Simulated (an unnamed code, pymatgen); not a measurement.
# What cell gives these lines?

Radiation: neutrons of λ = 1 Å. One phase. Its formula is TiMn.

Calculated pattern (pymatgen): kinematic powder neutron diffraction, constant wavelength, bound coherent scattering lengths of natural elements, Lorentz factor 1/(sin² θ cos θ), nuclear scattering alone, isotropic B of 0.6 Å² (Mn) and 0.95 Å² (Ti). In this Laue class inequivalent planes fall at the same angle; a line is named by one strong member, which may differ between radiations. Listed are lines of intensity 0.5 or more between 1° and 50°.

```tsv
2θ (°)	d (Å)	I
20.619	2.7939	6.9
23.852	2.4196	12.4
26.717	2.1641	100.0
29.321	1.9756	54.1
33.985	1.7109	1.4
36.115	1.6130	12.3
40.081	1.4591	14.7
43.745	1.3421	3.8
45.487	1.2933	62.6
48.824	1.2098	13.8
```

**Task.** Index the lines, give the cell and say what the absences tell of the space group.

Take 1/d² = (2 sin θ/λ)² for each line. The values are whole multiples N of one number, 0.042704 Å⁻², so the metric is cubic with N = h² + k² + l².

```
2θ (°)  1/d² (Å⁻²)   N       hkl  a = d√N (Å)
20.619     0.12811   3       111       4.8391
23.852     0.17081   4       200       4.8391
26.717     0.21352   5       210       4.8391
29.321     0.25622   6       211       4.8391
33.985     0.34163   8       220       4.8391
36.115     0.38433   9  221, 300       4.8392
40.081     0.46973  11       311       4.8392
43.745     0.55515  13       302       4.8391
45.487     0.59786  14       312       4.8391
48.824     0.68325  16       400       4.8392
```

Cell: a = 4.8391 Å; volume 113.3 Å³.

In the true structure no condition holds for general hkl: the lattice is primitive. Further conditions: h00: h=2n (conditions on zones mark glide planes, those on rows screw axes). Absences alone leave P2_13 and P4_232; intensities must choose among them. The listed lines don't settle it: they also obey conditions that the true group lacks (for one, 0kl: k=2n), since the lines that break them are weak, overlapped or out of range. Groups such as Pa-3, each with conditions of its own, can't be excluded from this list.

In the model, 4 formula units of TiMn fill the cell, 14.2 Å³ a site, density 6.03 g/cm³.

The structure behind the pattern is TiMn in P2_13 (no. 198):

| site | atom | x | y | z |
| --- | --- | --- | --- | --- |
| 4a | Mn | 0.1508 | 0.1508 | 0.1508 |
| 4a | Ti | 0.8451 | 0.8451 | 0.8451 |

A made-up structure: cell and coordinates come from a PBE relaxation of a made-up starting structure.

Run times and hardware (TiMn), all on 4 threads of Intel Xeon 6975P-C (Granite Rapids), shared host:

| program | run | level | atoms | k-mesh | cutoff | wall time |
| --- | --- | --- | --- | --- | --- | --- |
| pymatgen | neutron powder pattern | – | – | – | – | 1.2 s |
| unnamed code | cell relaxation | PBE, spin-polarised | 8 | 6×6×6 | 420 eV | 33 s |

[Logs are printed without paths, hosts, clocks, repeated set-up lines and the standing remarks that a program may print on its own settings, such as how far it seeks lower states.]

[A formula made up here can match a known compound.]
